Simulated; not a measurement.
**Simulated STM of Pd(322)**

What would an STM show on Pd(322) at several biases?

Main program and level: unnamed code; plane-wave DFT, PBE, built-in PAW, in the first sound run; inputs show where later runs differ.

## Step 1: Set-up

The cell holds 20 atoms: 20 Pd. Its edges and angles: a = 2.751 Å, b = 11.341 Å, c = 25.963 Å, α = 90.0°, β = 90.0°, γ = 90.0°. Vacuum lies along c.

## Step 2: Relaxing the slab

The structure is relaxed first, because levels and dipoles at a surface follow the positions of the outer atoms.

The input, input.yaml:

```yaml
crystal:
  lattice:
    - [2.75064538, 0.0, 0.0]
    - [0.0, 11.34120144, 0.0]
    - [0.0, 0.0, 25.9629040232]
  atoms:
    - { symbol: Pd, position: [0.5, 0.38235294, 0.3273901869] }
    - { symbol: Pd, position: [0.0, 0.17647059, 0.3455596409] }
    - { symbol: Pd, position: [0.5, 0.97058824, 0.3637290949] }
    - { symbol: Pd, position: [0.0, 0.76470588, 0.3818985489] }
    - { symbol: Pd, position: [0.5, 0.55882353, 0.4000680029] }
    - { symbol: Pd, position: [0.0, 0.35294118, 0.4182374569] }
    - { symbol: Pd, position: [0.5, 0.14705882, 0.436406911] }
    - { symbol: Pd, position: [0.0, 0.94117647, 0.454576365] }
    - { symbol: Pd, position: [0.5, 0.73529412, 0.472745819] }
    - { symbol: Pd, position: [0.0, 0.52941176, 0.490915273] }
    - { symbol: Pd, position: [0.5, 0.32352941, 0.509084727] }
    - { symbol: Pd, position: [0.0, 0.11764706, 0.527254181] }
    - { symbol: Pd, position: [0.5, 0.91176471, 0.545423635] }
    - { symbol: Pd, position: [0.0, 0.70588235, 0.563593089] }
    - { symbol: Pd, position: [0.5, 0.5, 0.5817625431] }
    - { symbol: Pd, position: [0.0, 0.29411765, 0.5999319971] }
    - { symbol: Pd, position: [0.5, 0.08823529, 0.6181014511] }
    - { symbol: Pd, position: [0.0, 0.88235294, 0.6362709051] }
    - { symbol: Pd, position: [0.5, 0.67647059, 0.6544403591] }
    - { symbol: Pd, position: [0.0, 0.47058824, 0.6726098131] }
kpoints:
  mp_grid: { grid: [10, 3, 1] }
hamiltonian:
  xc: pbe
scf:
  occupations: { method: fermi_dirac, width: 0.1 }
  convergence: { dr2_threshold: 1.0e-08 }
efield:
  axis: 3
  dipole_correction: true
  ramp_position: 0.97
  ramp_width: 0.06
relax:
  f_tol: 0.015
  max_steps: 90
  constraints: [{ sites: [0, 1, 2, 3, 4, 5] }]
output:
  write_potential: true
  write_density: true
  volumetric_format: npy
```

The run is started by

```
$ dft run input.yaml --threads 4 --pin off --max-ram 12288MiB --backend cpu --events-out ev --progress --plain --runs-dir out
```

Numbers of over 12 decimals in the logs are rounded to 6 here.

The log of the run:

```text
Engine: dft, x86_64-unknown-linux-gnu
Pseudopotentials: kind: paw
Pseudopotential: Pd, paw, valence charge 18, recommended cutoff 420 eV (normal), Pd.paw
Functional definition: PBE
  parameter kappa = 0.804
  parameter beta = 0.066725
  exchange = pbe_x(kappa = kappa, mu = beta*pi^2/3)
  correlation = pbe_c(beta = beta)
Crystal: 20 atoms, lattice volume = 809.929 Å³
Basis set: ecut = 420 eV, 15939 PW (Γ), exchange–correlation on 40×160×360 points (8 copies of the dense FFT grid, shifted against one another)
Bands: 216, of which v1, the nominal top of the filled ones, is band 180 counted from 1 (179 counted from 0)
Symmetry: 2 space group operations
k-points: 12 of 30 (time reversal used)
Non-local potential: Pd, projectors of the file, l = 0: 2, l = 1: 2, l = 2: 2, l = 3: 1
PAW form: soft (Blöchl's): semilocal exchange-correlation on the pseudo side does not see the compensation charge
PAW one-centre angular grid: Pd, 590 points (default); XC on 64 Gauss nodes
Initial density: superposition of atomic densities (neutral atoms: chi_scale 0, normalization atom), corrected by the library's trained network
Initial wavefunctions: pseudopotential atomic-orbital guess
Functional: x = pbe(κ = 0.804, μ = 0.219515), c = pbe(β = 0.066725)
SCF iter   1: F=—  HF=-139451.951203 eV  |F-HF|=—  |Δ(HF+E_count)|=         —  Δρ=9.58e-3  dr2=5.54e0  ethr=1.77e-3  p=0.000 e·Å  D=2.02e-11 V/Å  ΔV_dip=-0.00 eV  dr2_dipole=1.69e-7  V_vac-E_F(+/−)=4.77/4.77 eV  ⟨swp⟩=7.3  Hψ=10894  notcnv=0  defer=137
efield: sawtooth ramp at fractional position 0.9700 (set: `efield.ramp_position`, or a place that a band, a saddle search or an elastic batch's reference lends), width 0.0600; the density the first Hamiltonian is built on has a dipole p = 0.000 e·Å; the dipole correction subtracts the counter field D = 2.02e-11 V/Å, which shifts the + side's vacuum level by -0.00 eV against the − side's; the planar-averaged density in the ramp window peaks in size at 6.0e-6 e/Å³
preconditioner: auto → LDOS  [metal: Δε(μ)=0.008 eV  Ē_g=6.839 eV  σ=0.100 eV  W_gap=0.02  n_scr=156 (ndim 8)  ℏωp=18.5 eV  f_vac=0.588  D(μ)=39.27/eV (n_scr^D=384)  β→1.0]
SCF iter   2: F=—  HF=-139451.869454 eV  |F-HF|=—  |Δ(HF+E_count)|=   8.17e-2  Δρ=5.97e-3  dr2=4.38e-1  ethr=1.54e-3  p=0.000 e·Å  D=8.21e-6 V/Å  ΔV_dip=-0.00 eV  dr2_dipole=4.30e-7  V_vac-E_F(+/−)=5.07/5.07 eV  ⟨swp⟩=2.0  Hψ=3076  notcnv=0  defer=217
SCF iter   3: F=—  HF=-139451.838023 eV  |F-HF|=—  |Δ(HF+E_count)|=   3.14e-2  Δρ=2.08e-3  dr2=2.91e-1  ethr=1.22e-4  p=-0.000 e·Å  D=-2.75e-5 V/Å  ΔV_dip=0.00 eV  dr2_dipole=3.78e-7  V_vac-E_F(+/−)=5.00/4.99 eV  ⟨swp⟩=2.0  Hψ=3739  notcnv=0  defer=225
SCF iter   4: F=—  HF=-139451.830883 eV  |F-HF|=—  |Δ(HF+E_count)|=   7.14e-3  Δρ=8.00e-4  dr2=9.41e-3  ethr=8.08e-5  p=0.000 e·Å  D=1.21e-5 V/Å  ΔV_dip=-0.00 eV  dr2_dipole=2.47e-9  V_vac-E_F(+/−)=5.05/5.05 eV  ⟨swp⟩=1.0  Hψ=2367  notcnv=0  defer=225
SCF iter   5: F=—  HF=-139451.831878 eV  |F-HF|=—  |Δ(HF+E_count)|=   9.95e-4  Δρ=2.99e-4  dr2=1.94e-3  ethr=2.61e-6  p=-0.000 e·Å  D=-9.06e-6 V/Å  ΔV_dip=0.00 eV  dr2_dipole=1.66e-9  V_vac-E_F(+/−)=5.05/5.05 eV  ⟨swp⟩=2.0  Hψ=3601  notcnv=0  defer=225
SCF iter   6: F=—  HF=-139451.832138 eV  |F-HF|=—  |Δ(HF+E_count)|=   2.60e-4  Δρ=1.10e-4  dr2=3.22e-4  ethr=5.38e-7  p=0.000 e·Å  D=3.74e-6 V/Å  ΔV_dip=-0.00 eV  dr2_dipole=5.72e-9  V_vac-E_F(+/−)=5.04/5.04 eV  ⟨swp⟩=1.1  Hψ=2388  notcnv=0  defer=225
SCF iter   7: F=—  HF=-139451.832168 eV  |F-HF|=—  |Δ(HF+E_count)|=   3.01e-5  Δρ=4.47e-5  dr2=4.01e-5  ethr=8.95e-8  p=-0.000 e·Å  D=-1.15e-6 V/Å  ΔV_dip=0.00 eV  dr2_dipole=3.30e-9  V_vac-E_F(+/−)=5.04/5.04 eV  ⟨swp⟩=1.6  Hψ=2417  notcnv=0  defer=225
SCF iter   8: F=—  HF=-139451.832300 eV  |F-HF|=—  |Δ(HF+E_count)|=   1.32e-4  Δρ=1.23e-5  dr2=3.49e-6  ethr=1.11e-8  p=0.000 e·Å  D=2.45e-7 V/Å  ΔV_dip=-0.00 eV  dr2_dipole=2.41e-12  V_vac-E_F(+/−)=5.04/5.04 eV  ⟨swp⟩=2.2  Hψ=3441  notcnv=0  defer=225
SCF iter   9: F=—  HF=-139451.831390 eV  |F-HF|=—  |Δ(HF+E_count)|=   9.09e-4  Δρ=8.10e-6  dr2=8.69e-7  ethr=9.68e-10  p=-0.000 e·Å  D=-3.10e-7 V/Å  ΔV_dip=0.00 eV  dr2_dipole=5.85e-11  V_vac-E_F(+/−)=5.04/5.04 eV  ⟨swp⟩=2.3  Hψ=4014  notcnv=0  defer=208
SCF iter  10: F=—  HF=-139451.831390 eV  |F-HF|=—  |Δ(HF+E_count)|=   5.47e-8  Δρ=3.97e-6  dr2=2.68e-7  ethr=2.42e-10  p=0.000 e·Å  D=3.62e-8 V/Å  ΔV_dip=-0.00 eV  dr2_dipole=1.03e-12  V_vac-E_F(+/−)=5.04/5.04 eV  ⟨swp⟩=2.3  Hψ=3550  notcnv=0  defer=208
SCF iter  11: F=—  HF=-139451.831391 eV  |F-HF|=—  |Δ(HF+E_count)|=   2.27e-7  Δρ=1.90e-6  dr2=8.00e-8  ethr=7.44e-11  p=-0.000 e·Å  D=-7.13e-8 V/Å  ΔV_dip=0.00 eV  dr2_dipole=7.15e-13  V_vac-E_F(+/−)=5.04/5.04 eV  ⟨swp⟩=2.1  Hψ=3605  notcnv=0  defer=208
SCF iter  12: F=—  HF=-139451.831391 eV  |F-HF|=—  |Δ(HF+E_count)|=   2.56e-8  Δρ=9.55e-7  dr2=1.68e-8  ethr=2.22e-11  p=0.000 e·Å  D=1.31e-8 V/Å  ΔV_dip=-0.00 eV  dr2_dipole=5.65e-13  V_vac-E_F(+/−)=5.04/5.04 eV  ⟨swp⟩=2.1  Hψ=3610  notcnv=0  defer=208
SCF iter  13: F=-139451.831391 eV  HF=-139451.831391 eV  |F-HF|=1.08e-8  |Δ(HF+E_count)|=   1.85e-8  Δρ=5.02e-7  dr2=6.17e-9  ethr=2.78e-12  p=-0.000 e·Å  D=-1.18e-8 V/Å  ΔV_dip=0.00 eV  dr2_dipole=2.99e-13  V_vac-E_F(+/−)=5.04/5.04 eV  ⟨swp⟩=9.0  Hψ=15272  notcnv=0
SCF 1 converged in 13 iterations: F = -139451.831391 eV  dr2 = 6.17e-9
  greatest PAW one-centre occupation: 0.999 electrons in one spin orbital (limit 2), on the Pd atom at site 19 (counted from 0), in its partial waves of l = 0
relax step   1: F+E_penalty+E_count = -139451.83139068 eV  Δ(F+E_penalty+E_count) = +0.000e0 eV  max|allowed force component| = 6.140e-1 eV/Å  Δτ_max = 0.0000 Å  (13 SCF iters, accepted)
Initial density: handed on by an earlier stage of this run
Initial wavefunctions: those handed on with the density
iter 1 solved again at ethr=3.13e-4 eV; its pass at ethr=3.10e-3 eV (dr2=1.13e0 eV) is discarded
SCF iter   1: F=—  HF=-139452.207652 eV  |F-HF|=—  |Δ(HF+E_count)|=         —  Δρ=1.14e-2  dr2=1.06e0  ethr=3.13e-4  p=0.000 e·Å  D=2.94e-8 V/Å  ΔV_dip=-0.00 eV  dr2_dipole=1.28e-1  V_vac-E_F(+/−)=5.06/5.06 eV  ⟨swp⟩=1.9  Hψ=9069  notcnv=0  defer=192
[...]
preconditioner: auto → LDOS  [metal: Δε(μ)=0.015 eV  Ē_g=6.863 eV  σ=0.100 eV  W_gap=0.04  n_scr=156 (ndim 8)  ℏωp=18.5 eV  f_vac=0.582  D(μ)=39.48/eV (n_scr^D=384)  β→1.0]
SCF iter   2: F=—  HF=-139451.984000 eV  |F-HF|=—  |Δ(HF+E_count)|=   4.06e-3  Δρ=7.65e-4  dr2=5.62e-3  ethr=4.59e-6  p=-0.004 e·Å  D=-7.91e-4 V/Å  ΔV_dip=0.02 eV  dr2_dipole=3.19e-4  V_vac-E_F(+/−)=5.08/5.06 eV  ⟨swp⟩=2.6  Hψ=5588  notcnv=0  defer=215
SCF iter   3: F=—  HF=-139451.982300 eV  |F-HF|=—  |Δ(HF+E_count)|=   1.70e-3  Δρ=2.21e-4  dr2=4.09e-4  ethr=1.56e-6  p=-0.005 e·Å  D=-1.02e-3 V/Å  ΔV_dip=0.03 eV  dr2_dipole=2.88e-8  V_vac-E_F(+/−)=5.09/5.06 eV  ⟨swp⟩=2.4  Hψ=4275  notcnv=0  defer=215
SCF iter   4: F=—  HF=-139451.982212 eV  |F-HF|=—  |Δ(HF+E_count)|=   8.77e-5  Δρ=5.91e-5  dr2=6.54e-5  ethr=1.13e-7  p=-0.004 e·Å  D=-1.00e-3 V/Å  ΔV_dip=0.03 eV  dr2_dipole=1.79e-6  V_vac-E_F(+/−)=5.08/5.06 eV  ⟨swp⟩=2.6  Hψ=4880  notcnv=0  defer=215
SCF iter   5: F=—  HF=-139451.982304 eV  |F-HF|=—  |Δ(HF+E_count)|=   9.19e-5  Δρ=2.17e-5  dr2=1.08e-5  ethr=1.82e-8  p=-0.005 e·Å  D=-1.01e-3 V/Å  ΔV_dip=0.03 eV  dr2_dipole=2.11e-8  V_vac-E_F(+/−)=5.08/5.06 eV  ⟨swp⟩=2.2  Hψ=3609  notcnv=0  defer=215
SCF iter   6: F=—  HF=-139451.981415 eV  |F-HF|=—  |Δ(HF+E_count)|=   8.88e-4  Δρ=1.33e-5  dr2=3.41e-6  ethr=3.01e-9  p=-0.005 e·Å  D=-1.02e-3 V/Å  ΔV_dip=0.03 eV  dr2_dipole=4.16e-8  V_vac-E_F(+/−)=5.09/5.06 eV  ⟨swp⟩=2.1  Hψ=3592  notcnv=0  defer=215
SCF iter   7: F=—  HF=-139451.981416 eV  |F-HF|=—  |Δ(HF+E_count)|=   5.11e-7  Δρ=6.88e-6  dr2=1.13e-6  ethr=9.47e-10  p=-0.005 e·Å  D=-1.03e-3 V/Å  ΔV_dip=0.03 eV  dr2_dipole=3.34e-8  V_vac-E_F(+/−)=5.09/5.06 eV  ⟨swp⟩=2.3  Hψ=3455  notcnv=0  defer=215
SCF iter   8: F=—  HF=-139451.981416 eV  |F-HF|=—  |Δ(HF+E_count)|=   3.84e-7  Δρ=1.88e-6  dr2=7.06e-8  ethr=3.13e-10  p=-0.005 e·Å  D=-1.03e-3 V/Å  ΔV_dip=0.03 eV  dr2_dipole=7.31e-10  V_vac-E_F(+/−)=5.09/5.06 eV  ⟨swp⟩=1.3  Hψ=2462  notcnv=0  defer=215
SCF iter   9: F=—  HF=-139451.981416 eV  |F-HF|=—  |Δ(HF+E_count)|=   5.59e-8  Δρ=1.08e-6  dr2=2.72e-8  ethr=1.96e-11  p=-0.005 e·Å  D=-1.03e-3 V/Å  ΔV_dip=0.03 eV  dr2_dipole=1.09e-9  V_vac-E_F(+/−)=5.09/5.06 eV  ⟨swp⟩=2.1  Hψ=3562  notcnv=0  defer=215
SCF iter  10: F=-139451.981416 eV  HF=-139451.981416 eV  |F-HF|=7.07e-9  |Δ(HF+E_count)|=   4.49e-8  Δρ=4.15e-7  dr2=3.91e-9  ethr=2.78e-12  p=-0.005 e·Å  D=-1.03e-3 V/Å  ΔV_dip=0.03 eV  dr2_dipole=1.43e-10  V_vac-E_F(+/−)=5.09/5.06 eV  ⟨swp⟩=7.1  Hψ=15894  notcnv=0
SCF 4 converged in 10 iterations: F = -139451.981416 eV  dr2 = 3.91e-9
relax step   4: F+E_penalty+E_count = -139451.98141642 eV  Δ(F+E_penalty+E_count) = -7.315e-4 eV  max|allowed force component| = 3.181e-3 eV/Å  Δτ_max = 0.0240 Å  (10 SCF iters, accepted)
NSCF: frozen V_eff on 12 k-points
the band table was solved once a step of the walk had ended and its energy, with any forces and stress, was formed, with the checks that follow a solve (11867 applications of the Hamiltonian). They found nothing against the state; the energy, forces and stress were not computed again (output.eigenvalues in the input reference)
WARN: The output density's exchange-correlation potential varies sharply where the density is thin. Do not read a vacuum level from v_tot or v_xc, or from such a field of the output density. On a cell that repeats whose density bears no net charge and no dipole along the vacuum's axis use v_es (v_loc + v_h of the components); under efield.dipole_correction with no amplitude use v_es + v_field, which holds any externa [...]
SCF converged after 10 iterations
Free energy (F): -139451.981416 eV
Harris-Foulkes:  -139451.981416 eV  (|F-HF|=7.07e-9)
Internal energy: -139450.714032 eV  (E = F + TS)
E sigma→0 (E₀):  -139451.347724 eV
Entropy (-TS):   -1.267384 eV (-63.369 meV/atom)
Fermi energy:    3.984152 eV
Dipole field:    D = -0.001033 V/Å  (p = -0.004625 e·Å, saw-weighted, corrected)
Work function:   Φ+ = 5.0852 eV   Φ− = 5.0584 eV
Levels:          The Fermi level and band energies are counted from a zero that moves with the ramp; work functions are not
--- Per-component energies (eV) ---
  E_band       = -8336.151969
  E_kinetic    = 10266.309061
  E_local      = -678510.137226  (includes V_loc(G=0)·N_el)
  E_nonlocal   = 4350.680295
  E_hartree    = 333184.709453
  E_xc         = -3362.093095
  E_vxc        = -4216.243218  (∫ρ·V_xc dr)
  E_paw        = -75009.503173  (= ΣΔE_a)
  E_vpaw       = -6596.214539  (= ΣTr[D̂ρ^β])
  E_aug_tail   = 0.004385  (compensation charges beyond the density's cutoff)
  E_efield     = 0.000002  (sawtooth field / dipole correction)
  E_vefield    = 0.030850  (∫n·V_field dr)
  E_ewald      = 269629.316264
  E_smearing   = -1.267384  (= −TS)
  E_closure    = -0.000000  (closes the sum)
  Σ components = -139451.981416   (vs F -139451.981416, Δ=0.00e0)
--- Forces (eV/Å), atoms counted from 1 ---
  atom   1  Pd     0.00000000     0.01837810     0.10664265
  atom   2  Pd     0.00000000    -0.13809560    -0.03248488
  atom   3  Pd     0.00000000     0.03036467     0.00770673
  atom   4  Pd     0.00000000     0.00991918    -0.03547164
  atom   5  Pd     0.00000000     0.11486300    -0.33171695
  atom   6  Pd     0.00000000    -0.01991673     0.28298972
  atom   7  Pd     0.00000000    -0.00065600     0.00189728
  atom   8  Pd     0.00000000    -0.00318064     0.00062972
  atom   9  Pd     0.00000000    -0.00301176     0.00000786
  atom  10  Pd     0.00000000    -0.00083196     0.00118718
  atom  11  Pd     0.00000000     0.00084020    -0.00197887
  atom  12  Pd     0.00000000     0.00052929    -0.00051862
  atom  13  Pd     0.00000000    -0.00085848    -0.00068581
  atom  14  Pd     0.00000000    -0.00012466     0.00013388
  atom  15  Pd     0.00000000    -0.00168718    -0.00248263
  atom  16  Pd     0.00000000    -0.00022504    -0.00007852
  atom  17  Pd     0.00000000    -0.00110753    -0.00001433
  atom  18  Pd     0.00000000    -0.00246202     0.00032434
  atom  19  Pd     0.00000000    -0.00224100     0.00126516
  atom  20  Pd     0.00000000    -0.00050986     0.00264188
  max |Σ_I F_I| component: 1.40e-5 eV/Å
--- Band table (eV; the first three rows and the last of 12) ---
  k-point 0: bands = [... 176 lower, 3.7353, 3.8412, 3.8440, 3.8509, 3.8774, 3.9064, 3.9390, 3.9590, ... 32 higher]
  k-point 1: bands = [... 176 lower, 3.6884, 3.7718, 3.7957, 3.7971, 3.8496, 3.8571, 3.8778, 3.9105, ... 32 higher]
  k-point 2: bands = [... 176 lower, 3.6513, 3.7070, 3.7344, 3.7677, 3.8005, 3.8116, 3.8242, 3.8536, ... 32 higher]
  k-point 11: bands = [... 176 lower, 4.2082, 4.2194, 4.2726, 4.3079, 6.0883, 6.0916, 6.3931, 6.3986, ... 32 higher]
--- Relaxed structure (4 steps of the walk, 4 accepted, 0 SCFs on fresh bases) ---
  F+E_penalty+E_count = -139451.98141642 eV   max|allowed force component| = 3.181e-3 eV/Å
  atoms:
    - { symbol: Pd, position: [0.5, 0.38235294, 0.327390] }
    - { symbol: Pd, position: [0.0, 0.176471, 0.345560] }
    - { symbol: Pd, position: [0.5, 0.97058824, 0.3637290949] }
    - { symbol: Pd, position: [0.0, 0.76470588, 0.3818985489] }
    - { symbol: Pd, position: [0.5, 0.55882353, 0.400068] }
    - { symbol: Pd, position: [0.0, 0.352941, 0.418237] }
    - { symbol: Pd, position: [0.5, 0.145694, 0.439137] }
    - { symbol: Pd, position: [0.0, 0.939584, 0.457253] }
    - { symbol: Pd, position: [0.5, 0.732791, 0.474838] }
    - { symbol: Pd, position: [0.0, 0.526119, 0.493342] }
    - { symbol: Pd, position: [0.5, 0.319802, 0.512550] }
    - { symbol: Pd, position: [0.0, 0.115430, 0.532651] }
    - { symbol: Pd, position: [0.5, 0.908942, 0.549878] }
    - { symbol: Pd, position: [0.0, 0.702241, 0.567291] }
    - { symbol: Pd, position: [0.5, 0.493967, 0.585339] }
    - { symbol: Pd, position: [0.0, 0.287386, 0.609076] }
    - { symbol: Pd, position: [0.5, 0.082832, 0.626007] }
    - { symbol: Pd, position: [0.0, 0.878194, 0.643200] }
    - { symbol: Pd, position: [0.5, 0.674278, 0.660179] }
    - { symbol: Pd, position: [0.0, 0.468901, 0.676252] }
```

Run time: 3.4 min. Hardware: 4 threads of Intel Xeon Platinum 8488C (Sapphire Rapids), shared host; peak memory 3.8 GiB; 13 min of CPU time.

Relaxation path:

| step | energy less that of the first step (eV) | largest force component (eV/Å) |
| --- | --- | --- |
| 1 | 0.0000 | 0.6140 |
| 2 | -0.1420 | 0.1128 |
| 3 | -0.1493 | 0.0182 |
| 4 | -0.1500 | 0.0032 |

Forces are held to the 2 operations that the run works with; a distortion that breaks them can't arise in this run.

The atoms that moved most (Å):

```
atom     dx      dy     dz  length
Pd16  0.000  -0.076  0.237   0.249
Pd17  0.000  -0.061  0.205   0.214
Pd18  0.000  -0.047  0.180   0.186
Pd19  0.000  -0.025  0.149   0.151
Pd12  0.000  -0.025  0.140   0.142
Pd13  0.000  -0.032  0.116   0.120
Pd15  0.000  -0.068  0.093   0.115
Pd14  0.000  -0.041  0.096   0.105
```

This step gave:

- energy at zero smearing: -139451.3477 eV
- work function, upper face: 5.085 eV
- work function, lower face: 5.058 eV
- dipole along the normal: -0.004625 e·Å
- step between the vacuum levels: 0.02683 eV

The relaxation took 4 steps and lowered the energy by 0.15 eV; the largest force on the free atoms ends at 0.0032 eV/Å.

The work function of the upper face is 5.09 eV.

[end of part 1 of 3]

[Logs are printed without paths, hosts, clocks, repeated set-up lines and the standing remarks that a program may print on its own settings, such as how far it seeks lower states.]

[Hosts, paths, dates, database ids (printed as entryN), source tags and the programs' standing remarks are cut or masked in the printed files.]
